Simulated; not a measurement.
# What other settings do to the phonons of NaYTeS (built on the sites of a database entry of NaYS2)

Wanted: the effect of changed and faulty phonon settings on NaYTeS (built on the sites of a database entry of NaYS2).

Program: an electronic-structure code. Level of theory: DFT PBE+D3(BJ), scalar-relativistic, plane waves, PAW. Results are calculated unless marked as measured.

This is a report of a sequence of runs, with most program output left out.

The structure was built from a prototype and need not be the compound's stable phase.

In doubt: the program warns that the response may not be converged on this k-mesh (steps 2, 5), which bears on the force constants and all frequencies.

## (1) The structure

It takes space group R3m (No. 160, trigonal). The conventional cell has a = 4.131 Å, b = 4.131 Å, c = 20.960 Å, α = 90.00°, β = 90.00°, γ = 120.00°. Na has 3 S at 2.94 Å and 3 Te at 3.11 Å nearest. Nearest to Y lie 3 S at 2.76 Å and 3 Te at 3.04 Å. Nearest to Te lie 3 Y at 3.04 Å and 3 Na at 3.11 Å. Nearest to S lie 3 Y at 2.76 Å and 3 Na at 2.94 Å. Farther neighbours and most contacts between anions are not listed.

Structure file:

```cif
data_structure
_symmetry_space_group_name_H-M 'R3m:H'
_symmetry_Int_Tables_number 160
_cell_length_a 4.1306
_cell_length_b 4.1306
_cell_length_c 20.9598
_cell_angle_alpha 90.000
_cell_angle_beta 90.000
_cell_angle_gamma 120.000
_cell_volume 309.70
loop_
_atom_site_label
_atom_site_type_symbol
_atom_site_symmetry_multiplicity
_atom_site_Wyckoff_symbol
_atom_site_fract_x
_atom_site_fract_y
_atom_site_fract_z
_atom_site_occupancy
Na1 Na 3 a 0.66667 0.33333 0.32537 1
Y1 Y 3 a 0.33333 0.66667 0.17708 1
Te1 Te 3 a 0.66667 0.33333 0.08748 1
S1 S 3 a 0.00000 0.00000 0.24340 1
```

## (2) Zone-centre response

The cell comes from relaxations at this level that are not shown. The zone centre comes first: it holds the modes that light can see, as far as symmetry allows. The response to a homogeneous field gives the Born charges and the dielectric tensor, and its change with displacement the Raman tensors.

input.yaml

```yaml
crystal:
  lattice:
    - [2.0652939923, 1.1923980424, 6.9865904464]
    - [-2.0652939923, 1.1923980424, 6.9865904464]
    - [0.0, -2.3847960848, 6.9865904464]
  atoms:
    - { symbol: Na, position: [0.0079661827, 0.0079661827, 0.0079661827] }
    - { symbol: "Y", position: [0.4895830921, 0.4895830921, 0.4895830921] }
    - { symbol: Te, position: [0.2458510347, 0.2458510347, 0.2458510347] }
    - { symbol: S, position: [0.7565996905, 0.7565996905, 0.7565996905] }
kpoints:
  mp_grid: { grid: [6, 6, 6] }
hamiltonian:
  xc: pbe
  dispersion: d3bj
scf:
  occupations: { method: fixed }
output:
  eigenvalues: true
phonons:
  method: dfpt
  dielectric: true
  rigid_motions: translations
  raman: true
```

Launch:

```console
$ dft run input.yaml --threads 8 --pin off --max-ram 14336MiB --backend cpu --events-out ev --progress --plain --runs-dir out
```

Elapsed: 7.7 min, on 8 threads of Arm Neoverse V2, shared host; peak memory 3.6 GiB.

This step gave:

```
gap on the k-mesh                                       : 1.053 eV
volume per atom                                         : 25.81 Å³
sum-rule residual before enforcement                    : 2.19e-4 eV/Å²
miss of the charge sum rule                             : 0.002784 e
estimated error of the dielectric tensor                : 0.04831
estimated error of the Born charges                     : 0.03225 e
point group                                             : 3m
highest optical mode at the zone centre (no LO-TO term) : 241.1 cm⁻¹
lowest optical zone-centre mode                         : 114.7 cm⁻¹
mean high-frequency dielectric constant                 : 6.968
largest Born charge (third of the trace)                : 3.542 e
mean static dielectric constant                         : 14.70
top of the zone-centre spectrum with the field          : 275 cm⁻¹
```

Without the LO-TO term. Patterns of degenerate modes are one choice out of their space. The modes at Γ (shares of kinetic energy by element, %):

```
mode  frequency (cm⁻¹)  symmetry  Na %  Y %  Te %  S %
   1               0.0  acoustic     8   33    47   12
   2               0.0  acoustic     8   33    47   12
   3               0.0  acoustic     8   33    47   12
   4             114.7         E     4   50    39    6
   5             114.7         E     4   50    39    6
   6             132.1         E    83    1    14    2
   7             132.1         E    83    1    14    2
   8             163.5        A1    44   12    41    2
   9             189.2        A1    44   19    11   27
  10             198.2         E     4   16     0   80
  11             198.2         E     4   16     0   80
  12             241.1        A1     4   36     0   60
```

Displacements in mode 4 (114.7 cm⁻¹), the largest set to 1:
```
Na1 -0.05 -0.58  0.00
Y2   0.08  1.00  0.00
Te3 -0.06 -0.74  0.00
S4   0.05  0.59  0.00
```

Displacements in mode 12 (241.1 cm⁻¹), the largest set to 1:
```
Na1  0.00  0.00  0.29
Y2   0.00  0.00 -0.47
Te3  0.00  0.00  0.02
S4   0.00  0.00  1.00
```

Before it was imposed, the acoustic sum rule was missed by 2.2e-4 eV/Å² and the charge sum rule by 0.0028 e. Small misses are needed for a sound result but don't prove that mesh and cutoff are converged. The lowest optical mode is real, 115 cm⁻¹.

The log warns of the k mesh: “the force constants stand on the 6×6×6 k-mesh, whose period is 11.15 times the interband length at k = (0.0000, 0.0000, 0.0000), direct gap 2.165 eV, under 14: take them and everything formed from them as unconverged”.

## (3) The dispersion

Stability and thermal properties need the whole zone. Linear response on a 2×2×2 q mesh gives force constants as far as a supercell of that size would, and the tensors from the zone-centre run are typed in so that the long-range dipole term is interpolated apart.

input.yaml, the sections that differ from step 2:

```yaml
phonons:
  method: dfpt
  qmesh: [2, 2, 2]
  temperatures: { t_max: 1000, t_step: 50 }
  qpath:
    path:
      - [[0.0, 0.0, 0.0], [-0.5, -0.5, -0.5], [-0.5, -0.18608539, -0.81391461]]
      - [[-0.18608539, 0.18608539, -0.5], [0.0, 0.0, -0.5], [0.0, 0.0, 0.0], [0.0, 0.3430427, -0.3430427]]
      - [[-0.3430427, 0.0, -0.6569573], [-0.5, 0.0, -0.5], [0.0, 0.0, 0.0]]
    npoints: 10
  non_analytic_term:
    high_frequency_dielectric_tensor: [[7.7791, 0.0, 0.0], [0.0, 7.7791, 0.0], [0.0, 0.0, 5.3447]]
    born_effective_charges:
      - { species: Na, tensor: [[1.0908, 0.0, 0.0], [0.0, 1.0908, 0.0], [0.0, 0.0, 1.7312]] }
      - { species: "Y", tensor: [[4.346, 0.0, 0.0], [0.0, 4.346, 0.0], [0.0, 0.0, 1.9343]] }
      - { species: Te, tensor: [[-2.5052, 0.0, 0.0], [0.0, -2.5052, 0.0], [0.0, 0.0, -1.6195]] }
      - { species: S, tensor: [[-2.9316, 0.0, 0.0], [0.0, -2.9316, 0.0], [0.0, 0.0, -2.046]] }
    source: "zone-centre run at this cell"
# crystal, kpoints, hamiltonian, scf, output: as in step 2
```

The job ended after 2.6 min (8 threads; peak memory 1.4 GiB; 20 min of CPU time).

This step gave:

* sum-rule residual before enforcement: 1.02e-4 eV/Å²
* lowest frequency on the path: 0 cm⁻¹
* highest frequency on the path or at a solved wavevector: 275 cm⁻¹
* lowest mode on the q mesh (acoustic modes at Γ apart): 41.08 cm⁻¹

Frequencies (cm⁻¹) solved at each irreducible wavevector; negative means imaginary. Frequencies by wavevector, by row:

```
q in reciprocal lattice units  star  mode 1  mode 2  mode 3  mode 4  mode 10  mode 11  mode 12
                        0 0 0     1       0       0       0   114.7    198.2    198.2    241.1
                     0 0 -0.5     3    71.7    72.5   101.8   115.5    202.6    222.2    247.2
                  0 -0.5 -0.5     3    64.4      70    92.9   118.2    202.4      231    241.5
               -0.5 -0.5 -0.5     1    41.1    41.1    62.6    97.9    199.6    218.4    274.9
```

Symmetry leaves 4 wavevectors to solve. The lowest mode among them, the acoustic zeros apart, lies at q = (-0.5, -0.5, -0.5) and is real, 41.1 cm⁻¹.

## (4) Test: Anderson mixing at beta 1.5

The change under test: Anderson mixing at beta 1.5. Strong mixing can keep the SCF from settling. Against the base run the input also has no typed dielectric and Born tensors, no q mesh and a cap on SCF iterations.

input.yaml, the sections that differ from step 3:

```yaml
scf:
  occupations: { method: fixed }
  max_iter: 60
  mixing: { algorithm: anderson, beta: 1.5, ndim: 1, preconditioner: none }
phonons:
  method: dfpt
# crystal, kpoints, hamiltonian, output: as in step 3
```

Run time: 0.02 s. Hardware: 8 threads; peak memory 0.031 GiB.

The input was rejected at the start.

The program's message: “Error: invalid value for `scf.mixing.beta`: must be finite and in (0, 1]; got 1.5”

The fault put into the input: mixing far too strong.

## (5) Test: SCF threshold 1e-07 eV

The change under test: SCF threshold 1e-07 eV. Left out, the threshold of a response run is 1e-10 eV or tighter, since second derivatives need a tighter ground state than energies do; the typed value is looser. Against the base run the input also has its own field response in place of the typed tensors.

input.yaml, the sections that differ from step 4:

```yaml
scf:
  occupations: { method: fixed }
  convergence: { dr2_threshold: 1.0e-07 }
phonons:
  method: dfpt
  dielectric: true
  rigid_motions: translations
  qmesh: [2, 2, 2]
  temperatures: { t_max: 1000, t_step: 50 }
  qpath:
    path:
      - [[0.0, 0.0, 0.0], [-0.5, -0.5, -0.5], [-0.5, -0.18608539, -0.81391461]]
      - [[-0.18608539, 0.18608539, -0.5], [0.0, 0.0, -0.5], [0.0, 0.0, 0.0], [0.0, 0.3430427, -0.3430427]]
      - [[-0.3430427, 0.0, -0.6569573], [-0.5, 0.0, -0.5], [0.0, 0.0, 0.0]]
    npoints: 10
# crystal, kpoints, hamiltonian, output: as in step 4
```

Wall time 4.2 min (8 threads); peak memory 1.6 GiB; 32 min of CPU time.

Numbers from this step:

```
sum-rule residual before enforcement     : 0.004617 eV/Å²
miss of the charge sum rule              : 0.002476 e
estimated error of the dielectric tensor : 0.03408
estimated error of the Born charges      : 0.04166 e
mean high-frequency dielectric constant  : 6.958
mean static dielectric constant          : 14.69
```

Frequencies (cm⁻¹) solved at each irreducible wavevector; negative means imaginary. Frequencies by wavevector, by row:

(Unchanged from step 3.)

Without the LO-TO term. Patterns of degenerate modes are one choice out of their space. Modes at Γ, with each element's share of the kinetic energy:

(Unchanged from step 2.)

With SCF threshold 1e-07 eV the modes on the same q mesh, paired by rank, move by less than 0.1 cm⁻¹.

The log warns of the k mesh: “the force constants stand on the 6×6×6 k-mesh, whose period is 11.15 times the interband length at k = (0.0000, 0.0000, 0.0000), direct gap 2.165 eV, under 14: take them and everything formed from them as unconverged”.

## (6) What came out

```
highest optical mode at the zone centre (no LO-TO term), base                   : 241 cm⁻¹
lowest optical zone-centre mode, base                                           : 115 cm⁻¹
highest optical mode at the zone centre (no LO-TO term), SCF threshold 1e-07 eV : 241 cm⁻¹
lowest optical zone-centre mode, SCF threshold 1e-07 eV                         : 115 cm⁻¹
```

With Anderson mixing at beta 1.5 the run was refused at the start: mixing far too strong. With SCF threshold 1e-07 eV the modes on the same q mesh, paired by rank, move by less than 0.1 cm⁻¹. With the field response the log warns that the k mesh is coarse for the force constants too, so the frequencies may not be converged. The q mesh stands for a supercell only 8.3 Å across, so branches between the solved wavevectors are rough. The program warns that the interpolation holds no quadrupole term, so branches close to Γ can be off in this crystal. In at least one run the field response is not settled by the k meshes in reach, so its dielectric tensor, Born charges and longitudinal modes are rough. The program warns that the Raman tensors are not converged in the k mesh, so the intensities are rough. Spin-orbit coupling is left out, which can matter for the heavy elements here. In the phonons the program treats the change of the C6 weights of the dispersion term with coordination only in part. The starting cell was built on a prototype and not taken from a measurement, so the phase need not exist. These are harmonic frequencies at zero temperature: anharmonic shifts, linewidths and thermal expansion are left out.

[Logs are printed without paths, hosts, clocks, repeated set-up lines and the standing remarks that a program may print on its own settings, such as how far it seeks lower states.]

[Hosts, paths, dates, database ids (printed as entryN), source tags and the programs' standing remarks are cut or masked in the printed files.]
